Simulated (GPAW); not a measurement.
# Calculated records

```xyz
18
Lattice="9.000 0.000 0.000 0.000 9.000 0.000 0.000 0.000 39.950" Properties=species:S:1:pos:R:3 subject="Ballistic transport through a Nb chain with an N atom on top of one atom, from relaxation to T(E)" method="GPAW LCAO, PAW setups; Landauer transmission from Green's functions with principal layers (ASE), zero bias (and 2 further levels or steps)" program="GPAW 26.7.0" settings_of_one_run="DZP basis, PBE, grid spacing 0.18 Å, smearing width 0.1 eV, energies (-2, 2, 0.025) eV, broadening 0.0001 eV, 1×1×2 SCF mesh, 10 k-points along the leads, period 11.75 Å, temperature 300 K, bias (0.1, 0.2, 0.5, 1, 1.5, 2) V" cost="7 runs, 1.8 h in all on 1 thread of Arm Neoverse V1, shared host (the runs of this entry)" notes="The leads kept an estimated spacing and the cell its length, so the junction may be under some tension or compression. The geometry comes from the orbital basis, which tends to overbind, and kept the symmetry of the start, so a structure of lower symmetry may lie lower. The run had no spin polarisation, so a magnetic state, which chains and small molecules with open shells often have, wasn’t tested. The currents use the zero-bias T(E) throughout, which holds only while the bias is small against the distance to the nearest feature." conductance="3.38 G₀" transmission_at_the_fermi_level_mean_of_the_spins="3.38" thermopower="-2.71 μV/K"
Nb    4.500    4.500    1.175
Nb    4.500    4.500    3.525
Nb    4.500    4.500    5.875
Nb    4.500    4.500    8.225
Nb    4.500    4.500   10.575
Nb    4.500    4.500   12.925
Nb    4.500    4.500   15.275
Nb    5.153    4.500   17.606
Nb    3.921    4.500   19.975
N     5.720    4.500   19.975
Nb    5.153    4.500   22.344
Nb    4.500    4.500   24.675
Nb    4.500    4.500   27.025
Nb    4.500    4.500   29.375
Nb    4.500    4.500   31.725
Nb    4.500    4.500   34.075
Nb    4.500    4.500   36.425
Nb    4.500    4.500   38.775
```

[Logs are printed without paths, hosts, clocks, repeated set-up lines and the standing remarks that a program may print on its own settings, such as how far it seeks lower states.]

[Hosts, paths, dates, database ids (printed as entryN), source tags and the programs' standing remarks are cut or masked in the printed files.]
